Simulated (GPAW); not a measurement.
**CrB (Cmcm): the B K absorption edge**

What does one-electron theory with a core hole give for the B K edge of CrB (Cmcm)?

Calculated with GPAW 26.7.0; X-ray absorption from dipole matrix elements to empty bands, plane-wave PAW LDA.

## Step 1: The starting structure

It takes space group Cmcm (No. 63, orthorhombic). Conventional cell: a = 2.969 Å, b = 7.858 Å, c = 2.932 Å, α = 90.00°, β = 90.00°, γ = 90.00°. Nearest to Cr lie 7 B at 2.18 to 2.28 Å. B has 2 B at 1.79 Å and 7 Cr at 2.18 to 2.28 Å nearest. Farther neighbours are not listed.

## Step 2: Ground state of the crystal

The ground state comes first: it tells whether the system has a gap, which decides how the excited electron is treated.

scf.py

```python
import numpy as np
from ase import Atoms
from ase.parallel import parprint, paropen
from gpaw import GPAW, PW, FermiDirac, Mixer, MixerDif, setup_paths
from gpaw.test import gen
setup_paths.insert(0, '.')
gen('B', name='nch1s', xcname='LDA', corehole=(1, 0, 0), write_xml=True)
from gpaw.mpi import world
world.barrier()

atoms = Atoms('Cr2B2',
    cell=[[1.4845, -3.929, 0],
     [1.4845, 3.929, 0],
     [0, 0, 2.932]],
    scaled_positions=[[0.1445, 0.8555, 0.25],
     [0.8555, 0.1445, 0.75],
     [0.435, 0.565, 0.25],
     [0.565, 0.435, 0.75]],
    magmoms=[3.0, 3.0, 0.0, 0.0],
    pbc=True)
atoms.calc = calc = GPAW(legacy_gpaw=True, mode=PW(430), xc='LDA', setups={2: 'nch1s'},
    kpts={'size': (9, 9, 8), 'gamma': True}, occupations=FermiDirac(0.05),
    charge=0, mixer=MixerDif(0.05, 8, 50), maxiter=150,
    convergence={'density': 0.0001}, txt='scf.txt')
energy = atoms.get_potential_energy() + calc.get_reference_energy()
ef = calc.get_fermi_level()
out = dict(energy=energy, fermi=ef, forces=atoms.get_forces().tolist(), magmoms=atoms.get_magnetic_moments().tolist())
parprint(f'all-electron energy {energy:.4f} eV, Fermi level {ef:.4f} eV')
ev = np.array([[calc.get_eigenvalues(k, s) for k in range(len(calc.get_ibz_k_points()))] for s in range(calc.get_number_of_spins())])
out['homo'], out['lumo'], out['counts'] = ev[ev < ef].max(), ev[ev > ef].min(), sorted(set((ev < ef).sum((0, 2)).tolist()))
out['filled'] = (ev[:, 0] < ef).sum(1).tolist()
import json
with paropen('out.json', 'w') as f:
    json.dump(out, f)
```

Started as:

```
$ OMP_NUM_THREADS=1 mpirun -n 2 gpaw python scf.py
```

Numbers of over 12 decimals in the logs are rounded to 6 here.

Log:

```text
Input parameters:
  convergence: {density: 0.0001}
  kpts: {gamma: True,
         size: (9, 9, 8)}
  maxiter: 150
  mixer: {backend: pulay,
          beta: 0.05,
          method: difference,
          nmaxold: 8,
          weight: 50}
  mode: {ecut: 430.0,
         name: pw}
  occupations: {fixmagmom: False,
                name: fermi-dirac,
                width: 0.05}
  setups: {2: nch1s}

Initialize ...

[... PAW data sets ...]

Reference energy: -58378.595294  # eV

Spin-polarized calculation.
Initial magnetic moment: 6.000000

[... convergence settings ...]
Symmetries present (total): 2
  [... symmetry matrices ...]

648 k-points: 9 x 9 x 8 Monkhorst-Pack grid + [0.000000,0.000000,1/16]
185 k-points in the irreducible part of the Brillouin zone
       k-points in crystal coordinates                weights
   0:     0.00000000    0.00000000    0.00000000          1/648
   1:     0.00000000    0.00000000    0.12500000          2/648
   2:     0.00000000    0.00000000    0.25000000          2/648
   3:     0.00000000    0.00000000    0.37500000          2/648
   4:     0.00000000    0.00000000    0.50000000          1/648
   5:     0.11111111   -0.11111111   -0.37500000          2/648
   6:     0.11111111   -0.11111111   -0.25000000          2/648
   7:     0.11111111   -0.11111111   -0.12500000          2/648
   8:     0.11111111   -0.11111111    0.00000000          2/648
   9:     0.11111111   -0.11111111    0.12500000          2/648
          ...
 184:     0.44444444    0.44444444    0.50000000          2/648

Wave functions: Plane wave expansion
  Cutoff energy: 430.000 eV
  Number of coefficients (min, max): 661, 706
  Pulay-stress correction: 0.000000 eV/Ang^3 (de/decut=0.000000)
  Using FFTW library
  Wavefunction extrapolation:
    Improved wavefunction reuse through dual PAW basis

Occupation numbers: Fermi-Dirac:
  width: 0.0500  # eV

Eigensolver
   Davidson(niter=2)

Densities:
  Coarse grid: 21*21*15 grid
  Fine grid: 42*42*30 grid
  Total Charge: 0.000000

Density mixing:
  Method: difference
  Backend: pulay
  Linear mixing parameter: 0.05
  old densities: 8
  Width of damping distribution: 1.1
  Damping of long wavelength oscillations: 50

[... Hamiltonian set-up ...]
Number of atoms: 4
Number of atomic orbitals: 26
Number of bands in calculation: 19
Number of valence electrons: 18
Bands to converge: occupied

... initialized

Initializing position-dependent things.

Density initialized from atomic densities
Creating initial wave functions:
  19 bands from LCAO basis set

         B Cr
       CrB

Atomic positions and initial magnetic moments

Positions:
   0 Cr     1.484500    2.793519    0.733000    ( 0.0000,  0.0000,  3.0000)
   1 Cr     1.484500   -2.793519    2.199000    ( 0.0000,  0.0000,  3.0000)
   2 B      1.484500    0.510770    0.733000    ( 0.0000,  0.0000,  0.0000)
   3 B      1.484500   -0.510770    2.199000    ( 0.0000,  0.0000,  0.0000)

Unit cell:
           periodic     x           y           z      points  spacing
  1. axis:    yes    1.484500   -3.929000    0.000000    21     0.1323
  2. axis:    yes    1.484500    3.929000    0.000000    21     0.1323
  3. axis:    yes    0.000000    0.000000    2.932000    15     0.1955

  Lengths:   4.200093   4.200093   2.932000
  Angles:   90.000000  90.000000 138.603710

Effective grid spacing dv^(1/3) = 0.1729

iter:   1   -37.863792                   +5.9911
iter:   2   -38.459431   -0.94  -1.06    +3.3489
iter:   3   -38.098683   -1.00  -1.12    +1.2051
iter:   4   -38.156942   -2.20  -1.58    +0.8314
iter:   5   -38.137065   -2.03  -1.49    +0.3953
iter:   6   -38.114158   -1.82  -1.71    +0.0539
iter:   7   -38.117331   -2.20  -2.42    +0.0370
iter:   8   -38.118740c  -2.48  -2.41    +0.0198
iter:   9   -38.118339c  -2.81  -2.40    +0.0201
iter:  10   -38.120212c  -2.82  -2.26    +0.0164
iter:  11   -38.120573c  -3.08  -3.01    +0.0103
iter:  12   -38.120851c  -3.30  -3.21    +0.0035
iter:  13   -38.120827c  -3.51  -3.03    -0.0013
iter:  14   -38.120810c  -3.74  -3.29    -0.0001
iter:  15   -38.120907c  -3.92  -3.28    -0.0001
iter:  16   -38.120932c  -4.09  -3.78    -0.0000
iter:  17   -38.120945c  -4.22  -3.83    -0.0000
iter:  18   -38.120957c  -4.36  -4.24c   +0.0000
iter:  19   -38.120967c  -4.56  -4.43c   -0.0000
iter:  20   -38.120972c  -4.72  -4.49c   +0.0001
iter:  21   -38.120978c  -4.85  -4.70c   +0.0001
iter:  22   -38.120980c  -5.08  -4.73c   +0.0001
iter:  23   -38.120982c  -5.28  -4.79c   +0.0001
iter:  24   -38.120983c  -5.44  -4.72c   +0.0001
[...]
iter:  36   -38.120987c  -7.00  -4.73c   -0.0000
iter:  37   -38.120988c  -7.12  -4.77c   -0.0000
iter:  38   -38.120988c  -7.20  -4.73c   -0.0000
iter:  39   -38.120988c  -7.46c -4.70c   -0.0000

Converged after 39 iterations.

Dipole moment: (-0.000000, 0.000000, 0.000000) |e|*Ang

Total magnetic moment: (0.000000, 0.000000, -0.000001)
Local magnetic moments:
   0 Cr ( 0.000000,  0.000000, -0.000002)
   1 Cr ( 0.000000,  0.000000, -0.000002)
   2 B  ( 0.000000,  0.000000,  0.000000)
   3 B  ( 0.000000,  0.000000,  0.000000)

Energy contributions relative to reference atoms: (reference = -58378.595294)

Kinetic:        -20.200551
Potential:       +9.856020
External:        +0.000000
XC:             -28.040866
Entropy (-ST):   -0.024825
Local:           +0.276821
SIC:             +0.000000
--------------------------
Free energy:    -38.133400
Extrapolated:   -38.120988

Spin contamination: 0.000002 electrons
Showing only first 2 kpts
                      Up                     Down
 Kpt  Band  Eigenvalues  Occupancy  Eigenvalues  Occupancy
  0     7     10.78442    1.00000     10.78442    1.00000
  0     8     11.29253    0.99473     11.29253    0.99474
  0     9     11.44431    0.90076     11.44431    0.90076
  0    10     11.89753    0.00105     11.89753    0.00105

  1     7     10.35947    1.00000     10.35947    1.00000
  1     8     11.48440    0.80281     11.48440    0.80281
  1     9     11.48444    0.80267     11.48444    0.80268
  1    10     11.95408    0.00034     11.95408    0.00034

Fermi level: 11.55460

No gap
No difference between direct/indirect transitions

Forces in eV/Ang:
  0 Cr    0.00000    0.05572   -0.00006
  1 Cr    0.00000   -0.05572    0.00006
  2 B     0.00000   -0.08602   -0.00006
  3 B     0.00000    0.08602    0.00006
Scalar-relativistic atomic LDA calculation for B (Boron, Z=5)
Core hole in 1s state (1s occupation: 2.0)
300 radial gridpoints.
|------------------------------------------------|
|------------------------------------------------|
[... the atom generator's iteration count ...]

Energy contributions:
-------------------------
Kinetic:      +24.180604
XC:            -3.523894
Potential:    -45.007336
-------------------------
Total:        -24.350626

state      eigenvalue         ekin         rmax
-----------------------------------------------
1s^2.0 :    -6.565858    10.670813        0.212
2s^2.0 :    -0.344821     1.048488        1.518
2p^1.0 :    -0.136481     0.742001        1.561
-----------------------------------------------
(units: Bohr and Hartree)

Generating PAW setup
Kinetic energy of the core from tauc = 21.348427
Cutoffs:
rc(s)=1.200
rc(p)=1.200
rc(d)=1.200
rc(vbar)=1.080
rc(comp)=1.200
rc(nct)=1.200

Kinetic energy of the core states: 21.341627
Charge: 0.0
Core electrons: 2.0
Valence electrons: 3.0
Pseudo-core charge: 0.117059
Shape function alpha=6.944
Pseudo-electron charge 3.110279
state    eigenvalue         norm
--------------------------------
2s(2) :    -0.344821     1.005361
*s    :     0.655179
2p(1) :    -0.136481     0.982498
*p    :     0.863519
*d    :     0.000000
--------------------------------

Diagonalizing with gridspacing h=0.050

state   all-electron     PAW
-------------------------------
2s:      -0.344821    -0.345234
2p:      -0.136481    -0.136840
*d:                    0.041809
*f:                    0.072211
-------------------------------
all-electron energy -58416.7163 eV, Fermi level 11.5546 eV
```

Run time: 4.9 min. Hardware: 2 MPI ranks of Arm Neoverse N1, shared host; peak memory 0.27 GiB.

The mesh shows no gap, so the system is treated as a metal and the core electron is put at the Fermi level (neutral cell).

## Step 3: Spectrum without a core hole, B atom 3

Without a hole the spectrum is the empty density of states of the right symmetry on the absorber, weighted by matrix elements. It needs only the small cell and serves as the baseline. The data set with a hole of occupation 0 only carries the core orbital.

The absorber has 2 B at 1.79 Å, 4 Cr at 2.18 Å, 2 Cr at 2.22 Å and 1 Cr at 2.28 Å (9-fold, site symmetry m2m).

xas.py

```python
import numpy as np
from ase import Atoms
from ase.parallel import parprint, paropen
from gpaw import GPAW, PW, FermiDirac, Mixer, MixerDif, setup_paths
from gpaw.test import gen
setup_paths.insert(0, '.')
gen('B', name='nch1s', xcname='LDA', corehole=(1, 0, 0), write_xml=True)
from gpaw.mpi import world
world.barrier()

atoms = Atoms('Cr2B2',
    cell=[[1.4845, -3.929, 0],
     [1.4845, 3.929, 0],
     [0, 0, 2.932]],
    scaled_positions=[[0.1445, 0.8555, 0.25],
     [0.8555, 0.1445, 0.75],
     [0.435, 0.565, 0.25],
     [0.565, 0.435, 0.75]],
    magmoms=[3.0, 3.0, 0.0, 0.0],
    pbc=True)
atoms.calc = calc = GPAW(legacy_gpaw=True, mode=PW(430), xc='LDA', setups={2: 'nch1s'},
    kpts={'size': (12, 12, 12), 'gamma': True}, occupations=FermiDirac(0.1),
    charge=0, mixer=MixerDif(0.05, 8, 50), maxiter=150,
    convergence={'density': 0.0001}, txt='scf.txt')
energy = atoms.get_potential_energy() + calc.get_reference_energy()
ef = calc.get_fermi_level()
out = dict(energy=energy, fermi=ef, forces=atoms.get_forces().tolist(), magmoms=atoms.get_magnetic_moments().tolist())
parprint(f'all-electron energy {energy:.4f} eV, Fermi level {ef:.4f} eV')
ev = np.array([[calc.get_eigenvalues(k, s) for k in range(len(calc.get_ibz_k_points()))] for s in range(calc.get_number_of_spins())])
out['homo'], out['lumo'], out['counts'] = ev[ev < ef].max(), ev[ev > ef].min(), sorted(set((ev < ef).sum((0, 2)).tolist()))
out['filled'] = (ev[:, 0] < ef).sum(1).tolist()

from ase.units import Ha
from gpaw.xas import dipole_matrix_elements
nb = int(calc.get_number_of_electrons() / 2) + 34
top = nb
nscf = calc.fixed_density(kpts={'size': (7, 7, 7), 'gamma': True},
    convergence={'eigenstates': 1.0}, txt='nscf.txt')
nscf.diagonalize_full_hamiltonian(nbands=nb)
cell = atoms.cell.array
ops = [cell.T @ U.T @ np.linalg.inv(cell.T) for U in nscf.wfs.kd.symmetry.op_scc]
E = np.arange(-25, 34, 0.1)
fwhm = np.interp(E, [4, 25], [0.9, 3.5])
Y, X, zero, highest = 0, 0, 1e9, 1e9
for spin in range(nscf.get_number_of_spins()):
    wfs = nscf.wfs
    A = dipole_matrix_elements(wfs.setups[2])
    eps = np.zeros((wfs.kd.nibzkpts, nb))
    d = np.zeros((3, A.shape[1], wfs.kd.nibzkpts, nb), complex)
    for kpt in wfs.kpt_u:
        if kpt.s == spin and 2 in kpt.P_ani:
            eps[kpt.k] = kpt.eps_n * Ha
            d[:, :, kpt.k] = (kpt.weight * wfs.nspins / 2) ** 0.5 * np.inner(A, kpt.P_ani[2])
    world.sum(eps)
    world.sum(d)
    T = np.einsum('amkn,bmkn->abkn', d, d.conj()).real
    T = sum(np.einsum('ai,ijkn,bj->abkn', R, T, R) for R in ops) / len(ops)
    empty = eps > ef
    zero, highest = min(zero, eps[empty].min()), min(highest, eps[:, top - 1].min())
    lines = [(eps, T, empty)] if spin == 0 else lines + [(eps, T, empty)]
for eps, T, empty in lines:
    f = np.einsum('aakn->akn', T).reshape(3, -1)
    x = eps.ravel() - zero
    w = np.interp(x, E, fwhm) / 2.35482
    g = np.exp(-0.5 * ((E[:, None] - x) / w) ** 2) / (w * (2 * np.pi) ** 0.5)
    Y = Y + (f * empty.ravel()) @ g.T
    X = X + (f * ~empty.ravel()) @ g.T
out.update(E=E.round(2).tolist(), xas=Y.tolist(), xes=X.tolist(), zero=zero, valid=highest - zero, nk=len(eps), nb=nb)
for i in range(0, len(E), 10):
    parprint(f'{E[i]:7.2f}', *(f'{v:10.3e}' for v in Y[:, i]))
import json
with paropen('out.json', 'w') as f:
    json.dump(out, f)
```

Started as:

```
$ OMP_NUM_THREADS=1 mpirun -n 2 gpaw python xas.py
```

Log:

```text
Input parameters:
  convergence: {density: 0.0001}
  kpts: {gamma: True,
         size: (12, 12, 12)}
  maxiter: 150
  mixer: {backend: pulay,
          beta: 0.05,
          method: difference,
          nmaxold: 8,
          weight: 50}
  mode: {ecut: 430.0,
         name: pw}
  occupations: {fixmagmom: False,
                name: fermi-dirac,
                width: 0.1}
  setups: {2: nch1s}

Initialize ...

[...]
2s:      -0.344821    -0.345234
2p:      -0.136481    -0.136840
*d:                    0.041809
*f:                    0.072211
-------------------------------
all-electron energy -58416.7164 eV, Fermi level 11.5475 eV
 -25.00 2.423e-251 2.019e-251 1.744e-251
 -24.00 1.359e-241 1.140e-241 1.003e-241
 -23.00 4.861e-232 4.106e-232 3.675e-232
 -22.00 1.110e-222 9.438e-223 8.588e-223
[...]
32.00  6.554e-04  6.595e-04  6.413e-04
  33.00  5.311e-04  5.220e-04  5.173e-04
[key lines of the parts left out:]
Converged after 37 iterations.
Dipole moment: (0.000000, -0.000000, -0.000000) |e|*Ang
Free energy:    -38.170999
Fermi level: 11.54748
```

Wall time 15 min (2 MPI ranks); peak memory 0.47 GiB.

The B K spectrum, B atom 3, no core hole (energy from the lowest empty level; intensity scaled to a mean of 1 over the first 20 eV; polarised curves are means over the symmetry-equivalent atoms):

```csv
E (eV),isotropic,ε ∥ x,ε ∥ y,ε ∥ z
-2.0,0.00,0.00,0.00,0.00
-1.0,0.00,0.00,0.00,0.00
0.0,0.16,0.20,0.11,0.16
1.0,0.44,0.42,0.31,0.58
2.0,0.59,0.33,0.59,0.86
3.0,0.78,0.61,0.67,1.05
4.0,0.92,0.73,1.45,0.56
5.0,0.97,1.34,1.46,0.11
6.0,1.29,3.24,0.55,0.07
7.0,1.00,2.35,0.25,0.42
8.0,0.81,0.61,0.67,1.16
9.0,1.01,0.36,1.30,1.37
10.0,1.17,0.35,1.79,1.37
11.0,1.37,0.54,2.11,1.46
12.0,1.45,0.81,1.73,1.82
13.0,1.19,0.88,1.09,1.59
14.0,1.15,0.99,0.92,1.52
15.0,1.16,1.17,0.89,1.43
16.0,1.04,1.08,0.89,1.13
17.0,1.01,1.01,1.00,1.01
18.0,1.02,1.10,0.97,1.00
19.0,0.98,1.16,0.81,0.97
20.0,0.93,1.11,0.68,1.01
21.0,0.84,0.87,0.62,1.03
22.0,0.67,0.55,0.57,0.88
23.0,0.53,0.37,0.55,0.66
24.0,0.49,0.39,0.57,0.51
25.0,0.52,0.49,0.62,0.45
26.0,0.55,0.57,0.65,0.43
27.0,0.59,0.60,0.70,0.46
28.0,0.64,0.63,0.77,0.52
```

Main maxima below 24 eV (height): 3.6 eV (0.94), 6.3 eV (1.35), 11.7 eV (1.48), 14.6 eV (1.18) and 17.8 eV (1.03). A K edge sees empty p states on the absorber.

The same matrix elements for filled bands give the B K emission of B atom 3 (ground-state approximation; energy from the lowest empty level, largest value 1):

```csv
E (eV),emission
-24.00,0.00
-23.25,0.00
-22.50,0.00
-21.75,0.00
-21.00,0.00
-20.25,0.00
-19.50,0.00
-18.75,0.00
-18.00,0.00
-17.25,0.00
-16.50,0.00
-15.75,0.00
-15.00,0.00
-14.25,0.00
-13.50,0.00
-12.75,0.01
-12.00,0.02
-11.25,0.05
-10.50,0.07
-9.75,0.08
-9.00,0.08
-8.25,0.14
-7.50,0.14
-6.75,0.30
-6.00,0.27
-5.25,0.51
-4.50,0.79
-3.75,0.96
-3.00,0.74
-2.25,0.27
-1.50,0.11
-0.75,0.09
0.00,0.07
0.75,0.00
1.50,0.00
2.25,0.00
3.00,0.00
```

Emission maxima: -3.6 eV (1.00).

## Step 4: Reference energy of the supercell

The photon energy needs a difference of total energies, so the cell and mesh of the coming hole run are first run without a hole.

Changes to scf.py since step 2:

```diff
@@ -10,14 +10,26 @@
 
-atoms = Atoms('Cr2B2',
-    cell=[[1.4845, -3.929, 0],
-     [1.4845, 3.929, 0],
-     [0, 0, 2.932]],
-    scaled_positions=[[0.1445, 0.8555, 0.25],
-     [0.8555, 0.1445, 0.75],
-     [0.435, 0.565, 0.25],
-     [0.565, 0.435, 0.75]],
-    magmoms=[3.0, 3.0, 0.0, 0.0],
+atoms = Atoms('Cr8B8',
+    cell=[[1.4845, -3.929, 2.932],
+     [1.4845, 3.929, 2.932],
+     [-5.938, 0, 0]],
+    scaled_positions=[[0.7695, 0.4805, 0.8125],
+     [0.2695, 0.9805, 0.0625],
+     [0.7695, 0.4805, 0.3125],
+     [0.2695, 0.9805, 0.5625],
+     [0.7305, 0.0195, 0.9375],
+     [0.2305, 0.5195, 0.1875],
+     [0.7305, 0.0195, 0.4375],
+     [0.2305, 0.5195, 0.6875],
+     [0.06, 0.19, 0.8125],
+     [0.56, 0.69, 0.0625],
+     [0.06, 0.19, 0.3125],
+     [0.56, 0.69, 0.5625],
+     [0.44, 0.31, 0.9375],
+     [0.94, 0.81, 0.1875],
+     [0.44, 0.31, 0.4375],
+     [0.94, 0.81, 0.6875]],
+    magmoms=[3.0, 3.0, 3.0, 3.0, 3.0, 3.0, 3.0, 3.0, 0.0, 0.0, 0.0, 0.0, 0.0, 0.0, 0.0, 0.0],
     pbc=True)
-atoms.calc = calc = GPAW(legacy_gpaw=True, mode=PW(430), xc='LDA', setups={2: 'nch1s'},
-    kpts={'size': (9, 9, 8), 'gamma': True}, occupations=FermiDirac(0.05),
+atoms.calc = calc = GPAW(legacy_gpaw=True, mode=PW(430), xc='LDA', setups={8: 'nch1s'},
+    kpts={'size': (4, 4, 3), 'gamma': True}, occupations=FermiDirac(0.1),
     charge=0, mixer=MixerDif(0.05, 8, 50), maxiter=150,
```

Started as:

```
$ OMP_NUM_THREADS=1 mpirun -n 2 gpaw python scf.py
```

Log:

```text
Input parameters:
  convergence: {density: 0.0001}
  kpts: {gamma: True,
         size: (4, 4, 3)}
  maxiter: 150
  mixer: {backend: pulay,
          beta: 0.05,
          method: difference,
          nmaxold: 8,
          weight: 50}
  mode: {ecut: 430.0,
         name: pw}
  occupations: {fixmagmom: False,
                name: fermi-dirac,
                width: 0.1}
  setups: {8: nch1s}

Initialize ...

[...]
2s(2) :    -0.344821     1.005361
*s    :     0.655179
2p(1) :    -0.136481     0.982498
*p    :     0.863519
*d    :     0.000000
--------------------------------

Diagonalizing with gridspacing h=0.050

state   all-electron     PAW
-------------------------------
2s:      -0.344821    -0.345234
2p:      -0.136481    -0.136840
*d:                    0.041809
*f:                    0.072211
-------------------------------
all-electron energy -233666.8733 eV, Fermi level 11.5432 eV
[key lines of the parts left out:]
Converged after 57 iterations.
Dipole moment: (-0.000000, -0.000000, -0.000000) |e|*Ang
Free energy:   -152.688055
Fermi level: 11.54321
```

Wall time 12 min (2 MPI ranks); peak memory 0.48 GiB.

Reference energy: -233666.873 eV with the cores included.

(Continued in part 2 of 3.)

[Banner, clock and machine lines of the logs are left out without a mark of their own.]

[Logs are printed without paths, hosts, clocks, repeated set-up lines and the standing remarks that a program may print on its own settings, such as how far it seeks lower states.]

[Hosts, paths, dates, database ids (printed as entryN), source tags and the programs' standing remarks are cut or masked in the printed files.]

[Lists of maxima count a maximum above −3 eV only where it reaches 4 % of the highest in the window and stands out from its surroundings by 2 % of it (1.5 % where it reaches 55 %); shoulders and weaker maxima are passed over, and of the rest the first, up to two pre-edge ones and the few strongest are named.]
